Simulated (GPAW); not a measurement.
Entries from a set of simulations; values are calculated unless marked as measured.

```
zinc-blende (ZnSe)₁₋ₓ(BeSe)ₓ at x = 0: the Se K absorption edge
1.0
     0.00000    5.66800    5.66800
     5.66800    0.00000    5.66800
     5.66800    5.66800    0.00000
Zn Se
8 8
Direct
  0.00000 0.00000 0.00000
  0.00000 0.00000 0.50000
  0.00000 0.50000 0.00000
  0.00000 0.50000 0.50000
  0.50000 0.00000 0.00000
  0.50000 0.00000 0.50000
  0.50000 0.50000 0.00000
  0.50000 0.50000 0.50000
  0.12500 0.12500 0.12500
  0.12500 0.12500 0.62500
  0.12500 0.62500 0.12500
  0.12500 0.62500 0.62500
  0.62500 0.12500 0.12500
  0.62500 0.12500 0.62500
  0.62500 0.62500 0.12500
  0.62500 0.62500 0.62500
# method: X-ray absorption from dipole matrix elements to empty bands, plane-wave PAW PBE (and 1 further level or step)
# program: GPAW 26.7.0
# settings of one run: absorber element Se, edge K, core hole XCH, cutoff 400 eV, 3×3×3 k-mesh, smearing width 0.04 eV, charge keyword -1 e, hole distance 8.016 Å, k mesh spectrum 4×4×4, empty bands 186, core width tabulated 2.33 eV
# cost: 5 runs, 8.5 min in all on 4 MPI ranks of Arm Neoverse V1, shared host (the runs of this entry)
# absorber and edge: Se K, atom 2 of the ground-state input (counted from 1)
# surroundings: 4 Zn at 2.45 Å (tetrahedral)
# highest intensity below 24 eV: 6.8 eV above the zero, height 1.48
```

[Logs are printed without paths, hosts, clocks, repeated set-up lines and the standing remarks that a program may print on its own settings, such as how far it seeks lower states.]

[Hosts, paths, dates, database ids (printed as entryN), source tags and the programs' standing remarks are cut or masked in the printed files.]

[Lists of maxima count a maximum above −3 eV only where it reaches 4 % of the highest in the window and stands out from its surroundings by 2 % of it (1.5 % where it reaches 55 %); shoulders and weaker maxima are passed over, and of the rest the first, up to two pre-edge ones and the few strongest are named.]
